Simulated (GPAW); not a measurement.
# N K ELNES/XANES of Ta2N (P-3m1) from DFT, part 2 of 3

Aim: the near-edge shape at the N K edge of Ta2N (P-3m1), and what the core hole does to it.

GPAW 26.7.0; X-ray absorption from dipole matrix elements to empty bands, plane-wave PAW LDA.

So far. Step 2 (Ground state of the crystal): The mesh shows no gap, so the system is treated as a metal and the core electron is put at the Fermi level (neutral cell). Step 3 (Spectrum without a core hole, N atom 3): Main maxima below 24 eV (height): 1.9 eV (1.76), 5.7 eV (1.69), 9.9 eV (1.25) and 13.6 eV (0.85). A K edge sees empty p states; the first features are N p mixed into the empty d states of the Ta neighbours, and the broad ones above probably into the cations' higher empty bands.

## (5) Spectrum with XCH, N atom 3

The holes are 5.8 Å apart. In GPAW the data set carries the hole's charge, so charge=0 means a charged cell and charge=-1 a neutral one. The excited electron is kept in the cell, where it fills the lowest empty states and screens the hole. After the field has converged, empty bands are computed with the density fixed and the dipole matrix elements are summed.

Contents of xas.py:

```python
import numpy as np
from ase import Atoms
from ase.parallel import parprint, paropen
from gpaw import GPAW, PW, FermiDirac, Mixer, MixerDif, setup_paths
from gpaw.test import gen
setup_paths.insert(0, '.')
gen('N', name='fch1s', xcname='LDA', corehole=(1, 0, 1), write_xml=True)
from gpaw.mpi import world
world.barrier()

atoms = Atoms('Ta8N4',
    cell=[[-3.11286151, 0, -4.869841],
     [3.11286151, 0, -4.869841],
     [3.11286151, -5.39163429, 0]],
    scaled_positions=[[0.70597783, 0.03931117, 0.66666667],
     [0.70597783, 0.03931117, 0.16666667],
     [0.20597783, 0.53931117, 0.66666667],
     [0.20597783, 0.53931117, 0.16666667],
     [0.29402217, 0.96068883, 0.83333333],
     [0.29402217, 0.96068883, 0.33333333],
     [0.79402217, 0.46068883, 0.83333333],
     [0.79402217, 0.46068883, 0.33333333],
     [0, 0, 0],
     [0, 0, 0.5],
     [0.5, 0.5, 0],
     [0.5, 0.5, 0.5]],
    pbc=True)
atoms.calc = calc = GPAW(legacy_gpaw=True, mode=PW(500), xc='LDA', setups={8: 'fch1s'},
    kpts={'size': (4, 4, 4), 'gamma': True}, occupations=FermiDirac(0.1),
    charge=-1, mixer=Mixer(0.1, 5, 50), maxiter=150,
    convergence={'density': 0.0001}, txt='scf.txt')
energy = atoms.get_potential_energy() + calc.get_reference_energy()
ef = calc.get_fermi_level()
out = dict(energy=energy, fermi=ef, forces=atoms.get_forces().tolist())
parprint(f'all-electron energy {energy:.4f} eV, Fermi level {ef:.4f} eV')
ev = np.array([[calc.get_eigenvalues(k, s) for k in range(len(calc.get_ibz_k_points()))] for s in range(calc.get_number_of_spins())])
out['homo'], out['lumo'], out['counts'] = ev[ev < ef].max(), ev[ev > ef].min(), sorted(set((ev < ef).sum((0, 2)).tolist()))
out['filled'] = (ev[:, 0] < ef).sum(1).tolist()

from ase.units import Ha
from gpaw.xas import dipole_matrix_elements
nb = int(calc.get_number_of_electrons() / 2) + 140
top, nb = nb, nb + 8 + nb // 12
nscf = calc.fixed_density(kpts={'size': (4, 4, 4), 'gamma': True}, nbands=nb,
    convergence={'bands': top, 'eigenstates': 1e-5}, maxiter=60, txt='nscf.txt')
cell = atoms.cell.array
ops = [cell.T @ U.T @ np.linalg.inv(cell.T) for U in nscf.wfs.kd.symmetry.op_scc]
E = np.arange(-6, 34, 0.1)
fwhm = np.interp(E, [4, 25], [0.9, 3.5])
Y, X, zero, highest = 0, 0, 1e9, 1e9
for spin in range(nscf.get_number_of_spins()):
    wfs = nscf.wfs
    A = dipole_matrix_elements(wfs.setups[8])
    eps = np.zeros((wfs.kd.nibzkpts, nb))
    d = np.zeros((3, A.shape[1], wfs.kd.nibzkpts, nb), complex)
    for kpt in wfs.kpt_u:
        if kpt.s == spin and 8 in kpt.P_ani:
            eps[kpt.k] = kpt.eps_n * Ha
            d[:, :, kpt.k] = (kpt.weight * wfs.nspins / 2) ** 0.5 * np.inner(A, kpt.P_ani[8])
    world.sum(eps)
    world.sum(d)
    T = np.einsum('amkn,bmkn->abkn', d, d.conj()).real
    T = sum(np.einsum('ai,ijkn,bj->abkn', R, T, R) for R in ops) / len(ops)
    empty = eps > ef
    zero, highest = min(zero, eps[empty].min()), min(highest, eps[:, top - 1].min())
    lines = [(eps, T, empty)] if spin == 0 else lines + [(eps, T, empty)]
for eps, T, empty in lines:
    f = np.einsum('aakn->akn', T).reshape(3, -1)
    x = eps.ravel() - zero
    w = np.interp(x, E, fwhm) / 2.35482
    g = np.exp(-0.5 * ((E[:, None] - x) / w) ** 2) / (w * (2 * np.pi) ** 0.5)
    Y = Y + (f * empty.ravel()) @ g.T
    X = X + (f * ~empty.ravel()) @ g.T
out.update(E=E.round(2).tolist(), xas=Y.tolist(), xes=X.tolist(), zero=zero, valid=highest - zero, nk=len(eps), nb=nb)
for i in range(0, len(E), 10):
    parprint(f'{E[i]:7.2f}', *(f'{v:10.3e}' for v in Y[:, i]))
import json
with paropen('out.json', 'w') as f:
    json.dump(out, f)
```

Started as:

```bash
$ OMP_NUM_THREADS=1 mpirun -n 2 gpaw python xas.py
```

Numbers of over 12 decimals in the logs are rounded to 6 here.

Log:

```text
Input parameters:
  charge: -1
  convergence: {density: 0.0001}
  kpts: {gamma: True,
         size: (4, 4, 4)}
  maxiter: 150
  mixer: {backend: pulay,
          beta: 0.1,
          method: separate,
          nmaxold: 5,
          weight: 50}
  mode: {ecut: 500.0,
         name: pw}
  occupations: {fixmagmom: False,
                name: fermi-dirac,
                width: 0.1}
  setups: {8: fch1s}

Initialize ...

[... PAW data sets ...]

Reference energy: -3396845.314180  # eV

Spin-paired calculation

[... convergence settings ...]
Symmetries present (total): 4
  [... symmetry matrices ...]

64 k-points: 4 x 4 x 4 Monkhorst-Pack grid + [1/8,1/8,1/8]
24 k-points in the irreducible part of the Brillouin zone
       k-points in crystal coordinates                weights
   0:     0.00000000    0.00000000    0.00000000          1/64
   1:     0.00000000    0.00000000    0.25000000          2/64
   2:     0.00000000    0.00000000    0.50000000          1/64
   3:     0.25000000   -0.25000000   -0.25000000          2/64
   4:     0.25000000   -0.25000000    0.25000000          2/64
   5:     0.25000000   -0.25000000    0.50000000          4/64
   6:     0.25000000    0.00000000   -0.25000000          4/64
   7:     0.25000000    0.00000000    0.00000000          4/64
   8:     0.25000000    0.00000000    0.25000000          4/64
   9:     0.25000000    0.00000000    0.50000000          4/64
          ...
  23:     0.50000000    0.50000000    0.50000000          1/64

Wave functions: Plane wave expansion
  Cutoff energy: 500.000 eV
  Number of coefficients (min, max): 4110, 4193
  Pulay-stress correction: 0.000000 eV/Ang^3 (de/decut=0.000000)
  Using FFTW library
  Wavefunction extrapolation:
    Improved wavefunction reuse through dual PAW basis

Occupation numbers: Fermi-Dirac:
  width: 0.1000  # eV

Eigensolver
   Davidson(niter=2)

Densities:
  Coarse grid: 35*35*35 grid
  Fine grid: 70*70*70 grid
  Total Charge: 0.000000

Density mixing:
  Method: separate
  Backend: pulay
  Linear mixing parameter: 0.1
  old densities: 5
  Width of damping distribution: 1.1
  Damping of long wavelength oscillations: 50

[... Hamiltonian set-up ...]
Number of atoms: 12
Number of atomic orbitals: 120
Number of bands in calculation: 79
Number of valence electrons: 125
Bands to converge: occupied

... initialized

Initializing position-dependent things.

Density initialized from atomic densities
Creating initial wave functions:
  79 bands from LCAO basis set

              N
                N

         Ta      Ta
              N
           Ta      Ta
                N
            Ta      Ta
               Ta     Ta

Atomic positions and initial magnetic moments

Positions:
   0 Ta     0.000000   -3.594423   -3.629439    ( 0.0000,  0.0000,  0.0000)
   1 Ta    -1.556431   -0.898606   -3.629439    ( 0.0000,  0.0000,  0.0000)
   2 Ta     3.112862   -3.594423   -3.629439    ( 0.0000,  0.0000,  0.0000)
   3 Ta     1.556431   -0.898606   -3.629439    ( 0.0000,  0.0000,  0.0000)
   4 Ta     4.669292   -4.493029   -6.110243    ( 0.0000,  0.0000,  0.0000)
   5 Ta     3.112861   -1.797211   -6.110243    ( 0.0000,  0.0000,  0.0000)
   6 Ta     1.556431   -4.493029   -6.110243    ( 0.0000,  0.0000,  0.0000)
   7 Ta    -0.000000   -1.797211   -6.110243    ( 0.0000,  0.0000,  0.0000)
   8 N      0.000000    0.000000    0.000000    ( 0.0000,  0.0000,  0.0000)
   9 N      1.556431   -2.695817    0.000000    ( 0.0000,  0.0000,  0.0000)
  10 N      0.000000    0.000000   -4.869841    ( 0.0000,  0.0000,  0.0000)
  11 N      1.556431   -2.695817   -4.869841    ( 0.0000,  0.0000,  0.0000)

Unit cell:
           periodic     x           y           z      points  spacing
  1. axis:    yes   -3.112862    0.000000   -4.869841    35     0.1348
  2. axis:    yes    3.112862    0.000000   -4.869841    35     0.1348
  3. axis:    yes    3.112862   -5.391634    0.000000    35     0.1540

  Lengths:   5.779728   5.779728   6.225723
  Angles:   74.377898 105.622102  65.174416

Effective grid spacing dv^(1/3) = 0.1562

iter:   1  -160.949785
iter:   2  -152.955072   -0.63  -1.11
iter:   3  -147.365420   -0.29  -1.21
iter:   4  -147.134469   -1.37  -1.42
iter:   5  -146.909033   -1.60  -1.52
iter:   6  -147.015874   -1.24  -1.71
iter:   7  -146.833180   -2.03  -2.10
iter:   8  -146.827207   -2.60  -2.27
iter:   9  -146.816748c  -2.56  -2.37
iter:  10  -146.813654c  -3.47  -2.76
iter:  11  -146.811721c  -3.92  -2.89
iter:  12  -146.812217c  -3.84  -3.04
iter:  13  -146.810547c  -4.02  -3.08
iter:  14  -146.810569c  -4.80  -3.76
iter:  15  -146.810564c  -5.88  -3.82
iter:  16  -146.810557c  -6.29  -3.96
iter:  17  -146.810556c  -7.03  -4.12c
iter:  18  -146.810552c  -7.00  -4.17c
iter:  19  -146.810552c  -6.92  -4.37c
iter:  20  -146.810552c  -7.58c -4.59c

Converged after 20 iterations.

Dipole moment: (-0.000000, -0.000000, 0.000000) |e|*Ang

Energy contributions relative to reference atoms: (reference = -3396845.314180)

Kinetic:        +65.026886
Potential:      -78.446683
External:        +0.000000
XC:            -130.784359
Entropy (-ST):   -0.199914
Local:           -2.506440
SIC:             +0.000000
--------------------------
Free energy:   -146.910509
Extrapolated:  -146.810552

Showing only first 2 kpts
 Kpt  Band  Eigenvalues  Occupancy
  0    60     12.67643    1.96800
  0    61     12.76098    1.92702
  0    62     12.76222    1.92614
  0    63     13.13019    0.79370

  1    60     11.92622    1.99998
  1    61     12.12434    1.99987
  1    62     12.91455    1.70083
[...]
Fermi level: 13.08833

No gap
No difference between direct/indirect transitions

Forces in eV/Ang:
  0 Ta    0.00000    0.70775    0.17860
  1 Ta    0.80011   -0.58433   -0.05581
  2 Ta    0.00000   -0.09440   -0.68264
  3 Ta   -0.80011   -0.58433   -0.05581
  4 Ta   -0.80011    0.58433    0.05581
  5 Ta    0.00000   -0.70775   -0.17860
  6 Ta    0.80011    0.58433    0.05581
  7 Ta    0.00000    0.09440    0.68264
  8 N     0.00000    0.00000    0.00000
  9 N    -0.00000   -0.00000   -0.00000
 10 N     0.00000    0.00000    0.00000
 11 N     0.00000   -0.00000   -0.00000
Scalar-relativistic atomic LDA calculation for N (Nitrogen, Z=7)
Core hole in 1s state (1s occupation: 1.0)
300 radial gridpoints.
|------------------------------------------------|
|------------------------------------------------|
[... the atom generator's iteration count ...]

Energy contributions:
-------------------------
Kinetic:      +38.530757
XC:            -4.452581
Potential:    -72.816894
-------------------------
Total:        -38.738717

state      eigenvalue         ekin         rmax
-----------------------------------------------
1s^1.0 :   -16.643762    23.347388        0.145
2s^2.0 :    -1.332146     3.154276        0.915
2p^3.0 :    -0.925852     2.958273        0.782
-----------------------------------------------
(units: Bohr and Hartree)

Generating PAW setup
Kinetic energy of the core from tauc = 23.362075
Cutoffs:
rc(s)=1.140
rc(p)=1.000
rc(d)=1.090
rc(vbar)=1.120
rc(comp)=1.090
rc(nct)=1.140

Kinetic energy of the core states: 23.347388
Charge: 1.0
Core electrons: 1.0
Valence electrons: 5.0
Pseudo-core charge: 0.003881
Shape function alpha=8.417
Pseudo-electron charge 4.904142
state    eigenvalue         norm
--------------------------------
2s(2) :    -1.332146     1.098259
*s    :    -0.332146
2p(3) :    -0.925852     0.901248
*p    :     0.074148
*d    :     0.000000
--------------------------------

Diagonalizing with gridspacing h=0.050

state   all-electron     PAW
-------------------------------
2s:      -1.332146    -1.333594
2p:      -0.925852    -0.929974
*d:                   -0.063788
*f:                   -0.013854
-------------------------------
<dir> UserWarning: Initial realspace grid (30,30,35) inconsistent with symmetries.
  warnings.warn(
<dir> UserWarning: Using symmetrized grid: (35,35,35).

  warnings.warn('Using symmetrized grid: ({},{},{}).\n'.format(*N_c))
<dir> UserWarning: Initial realspace grid (30,30,35) inconsistent with symmetries.
  warnings.warn(
<dir> UserWarning: Using symmetrized grid: (35,35,35).

  warnings.warn('Using symmetrized grid: ({},{},{}).\n'.format(*N_c))
all-electron energy -3396992.1247 eV, Fermi level 13.0883 eV
[...]
31.00  8.845e-05  9.082e-05  8.228e-05
  32.00  7.349e-05  7.520e-05  9.188e-05
  33.00  6.676e-05  6.711e-05  9.797e-05
```

The job ended after 16 min (2 MPI ranks of Arm Neoverse N1, shared host; peak memory 0.69 GiB; 33 min of CPU time).

The N K spectrum, N atom 3, excited-electron core hole (neutral cell) (energy from the lowest empty level; intensity scaled to a mean of 1 over the first 20 eV; polarised curves are means over the symmetry-equivalent atoms):

```tsv
E (eV)	isotropic	ε ⊥ c	ε ∥ c
-2.0	0.00	0.00	0.00
-1.0	0.01	0.01	0.01
0.0	0.84	0.79	0.93
1.0	2.37	2.59	1.93
2.0	1.84	1.53	2.46
3.0	1.69	1.57	1.91
4.0	1.28	1.23	1.39
5.0	1.66	1.97	1.03
6.0	1.17	1.40	0.71
7.0	0.88	0.83	0.98
8.0	0.86	0.66	1.28
9.0	1.14	1.03	1.34
10.0	1.07	1.10	1.00
11.0	0.67	0.70	0.61
12.0	0.64	0.75	0.41
13.0	0.77	0.92	0.48
14.0	0.68	0.71	0.61
15.0	0.55	0.49	0.67
16.0	0.54	0.48	0.67
17.0	0.51	0.46	0.61
18.0	0.43	0.40	0.50
19.0	0.40	0.37	0.47
20.0	0.45	0.40	0.57
21.0	0.53	0.44	0.70
22.0	0.58	0.49	0.76
23.0	0.62	0.55	0.75
24.0	0.64	0.61	0.70
25.0	0.65	0.67	0.62
26.0	0.68	0.75	0.53
27.0	0.72	0.85	0.46
28.0	0.75	0.92	0.42
29.0	0.76	0.92	0.45
30.0	0.74	0.83	0.54
31.0	0.68	0.69	0.64
32.0	0.62	0.58	0.71
```

Main maxima below 24 eV (height): 1.3 eV (2.62), 3.0 eV (1.69), 5.0 eV (1.66), 9.4 eV (1.19) and 13.1 eV (0.78). 

The total-energy difference is 403.06 eV. One term is added: -7.76 eV, since the hole is spin-paired here and a spin-polarised one costs that much less in the free atom (computed apart). The photon energy is then 395.30 eV. The functional leaves an error in such absolute values: in the free atom LDA prices this hole 3.5 eV below PBE (computed apart), and PBE is itself good to a few eV.

## (6) Excitation energy, N atom 3

With the excited electron kept in the cell the system stays neutral, and the energy difference is an excitation energy by itself. In a small cell that electron takes up a good share of the lowest empty band, or all of one, which shifts the value from the true onset. Here the hole and the electron are spin-polarised, as in the real final state.

Changed against the first core-hole run: core hole from spin-paired to spin-polarised.

Contents of scf.py:

```python
import numpy as np
from ase import Atoms
from ase.parallel import parprint, paropen
from gpaw import GPAW, PW, FermiDirac, Mixer, MixerDif, setup_paths
from gpaw.test import gen
setup_paths.insert(0, '.')
gen('N', name='fch1s', xcname='LDA', corehole=(1, 0, 1), write_xml=True)
from gpaw.mpi import world
world.barrier()

atoms = Atoms('Ta8N4',
    cell=[[-3.11286151, 0, -4.869841],
     [3.11286151, 0, -4.869841],
     [3.11286151, -5.39163429, 0]],
    scaled_positions=[[0.70597783, 0.03931117, 0.66666667],
     [0.70597783, 0.03931117, 0.16666667],
     [0.20597783, 0.53931117, 0.66666667],
     [0.20597783, 0.53931117, 0.16666667],
     [0.29402217, 0.96068883, 0.83333333],
     [0.29402217, 0.96068883, 0.33333333],
     [0.79402217, 0.46068883, 0.83333333],
     [0.79402217, 0.46068883, 0.33333333],
     [0, 0, 0],
     [0, 0, 0.5],
     [0.5, 0.5, 0],
     [0.5, 0.5, 0.5]],
    magmoms=[0.0, 0.0, 0.0, 0.0, 0.0, 0.0, 0.0, 0.0, 1.0, 0.0, 0.0, 0.0],
    pbc=True)
atoms.calc = calc = GPAW(legacy_gpaw=True, mode=PW(500), xc='LDA', setups={8: 'fch1s'},
    kpts={'size': (4, 4, 4), 'gamma': True}, occupations=FermiDirac(0.1),
    charge=-1, mixer=MixerDif(0.1, 5, 50), maxiter=150,
    convergence={'density': 0.0001}, txt='scf.txt')
energy = atoms.get_potential_energy() + calc.get_reference_energy()
ef = calc.get_fermi_level()
out = dict(energy=energy, fermi=ef, forces=atoms.get_forces().tolist(), magmoms=atoms.get_magnetic_moments().tolist())
parprint(f'all-electron energy {energy:.4f} eV, Fermi level {ef:.4f} eV')
ev = np.array([[calc.get_eigenvalues(k, s) for k in range(len(calc.get_ibz_k_points()))] for s in range(calc.get_number_of_spins())])
out['homo'], out['lumo'], out['counts'] = ev[ev < ef].max(), ev[ev > ef].min(), sorted(set((ev < ef).sum((0, 2)).tolist()))
out['filled'] = (ev[:, 0] < ef).sum(1).tolist()
import json
with paropen('out.json', 'w') as f:
    json.dump(out, f)
```

Started as:

```bash
$ OMP_NUM_THREADS=1 mpirun -n 2 gpaw python scf.py
```

Log:

```text
Input parameters:
  charge: -1
  convergence: {density: 0.0001}
  kpts: {gamma: True,
         size: (4, 4, 4)}
  maxiter: 150
  mixer: {backend: pulay,
          beta: 0.1,
          method: difference,
          nmaxold: 5,
          weight: 50}
  mode: {ecut: 500.0,
         name: pw}
  occupations: {fixmagmom: False,
                name: fermi-dirac,
                width: 0.1}
  setups: {8: fch1s}

Initialize ...
[...]
<dir> UserWarning: Initial realspace grid (30,30,35) inconsistent with symmetries.
  warnings.warn(
<dir> UserWarning: Using symmetrized grid: (35,35,35).

  warnings.warn('Using symmetrized grid: ({},{},{}).\n'.format(*N_c))
<dir> UserWarning: Initial realspace grid (30,30,35) inconsistent with symmetries.
  warnings.warn(
<dir> UserWarning: Using symmetrized grid: (35,35,35).

  warnings.warn('Using symmetrized grid: ({},{},{}).\n'.format(*N_c))
all-electron energy -3397000.0563 eV, Fermi level 13.0897 eV
[key lines of the parts left out:]
Converged after 20 iterations.
Dipole moment: (-0.000000, 0.000000, 0.000000) |e|*Ang
Free energy:   -154.841897
Fermi level: 13.08975
```

Run time: 12 min. Hardware: 2 MPI ranks; peak memory 0.81 GiB.

The total-energy difference is 395.13 eV.

## (7) Supercell without a hole, the energy reference

The cutoff changes for the next run, so it gets a reference energy of its own.

scf.py: that of step 6 with these lines changed.

```diff
@@ -6,3 +6,3 @@
 setup_paths.insert(0, '.')
-gen('N', name='fch1s', xcname='LDA', corehole=(1, 0, 1), write_xml=True)
+gen('N', name='nch1s', xcname='LDA', corehole=(1, 0, 0), write_xml=True)
 from gpaw.mpi import world
@@ -26,7 +26,6 @@
      [0.5, 0.5, 0.5]],
-    magmoms=[0.0, 0.0, 0.0, 0.0, 0.0, 0.0, 0.0, 0.0, 1.0, 0.0, 0.0, 0.0],
     pbc=True)
-atoms.calc = calc = GPAW(legacy_gpaw=True, mode=PW(500), xc='LDA', setups={8: 'fch1s'},
+atoms.calc = calc = GPAW(legacy_gpaw=True, mode=PW(300), xc='LDA', setups={8: 'nch1s'},
     kpts={'size': (4, 4, 4), 'gamma': True}, occupations=FermiDirac(0.1),
-    charge=-1, mixer=MixerDif(0.1, 5, 50), maxiter=150,
+    charge=0, mixer=Mixer(0.1, 5, 50), maxiter=150,
     convergence={'density': 0.0001}, txt='scf.txt')
@@ -34,3 +33,3 @@
 ef = calc.get_fermi_level()
-out = dict(energy=energy, fermi=ef, forces=atoms.get_forces().tolist(), magmoms=atoms.get_magnetic_moments().tolist())
+out = dict(energy=energy, fermi=ef, forces=atoms.get_forces().tolist())
 parprint(f'all-electron energy {energy:.4f} eV, Fermi level {ef:.4f} eV')
```

Log:

```text
Input parameters:
  convergence: {density: 0.0001}
  kpts: {gamma: True,
         size: (4, 4, 4)}
  maxiter: 150
  mixer: {backend: pulay,
          beta: 0.1,
          method: separate,
          nmaxold: 5,
          weight: 50}
  mode: {ecut: 300.0,
         name: pw}
  occupations: {fixmagmom: False,
                name: fermi-dirac,
                width: 0.1}
  setups: {8: nch1s}

Initialize ...

[...]
<dir> UserWarning: Initial realspace grid (24,24,25) inconsistent with symmetries.
  warnings.warn(
<dir> UserWarning: Using symmetrized grid: (25,25,25).

  warnings.warn('Using symmetrized grid: ({},{},{}).\n'.format(*N_c))
<dir> UserWarning: Initial realspace grid (24,24,25) inconsistent with symmetries.
  warnings.warn(
<dir> UserWarning: Using symmetrized grid: (25,25,25).

  warnings.warn('Using symmetrized grid: ({},{},{}).\n'.format(*N_c))
all-electron energy -3397375.3563 eV, Fermi level 13.1422 eV
[key lines of the parts left out:]
Converged after 18 iterations.
Dipole moment: (-0.000000, 0.000000, 0.000000) |e|*Ang
Free energy:   -113.395377
Fermi level: 13.14218
```

Elapsed: 2 min, on 2 MPI ranks; peak memory 0.28 GiB; 3.9 min of CPU time.

Reference energy: -3397375.356 eV with the cores included.

(Part 2 of 3 ends here.)

[Banner, clock and machine lines of the logs are left out without a mark of their own.]

[Logs are printed without paths, hosts, clocks, repeated set-up lines and the standing remarks that a program may print on its own settings, such as how far it seeks lower states.]

[Hosts, paths, dates, database ids (printed as entryN), source tags and the programs' standing remarks are cut or masked in the printed files.]

[Lists of maxima count a maximum above −3 eV only where it reaches 4 % of the highest in the window and stands out from its surroundings by 2 % of it (1.5 % where it reaches 55 %); shoulders and weaker maxima are passed over, and of the rest the first, up to two pre-edge ones and the few strongest are named.]
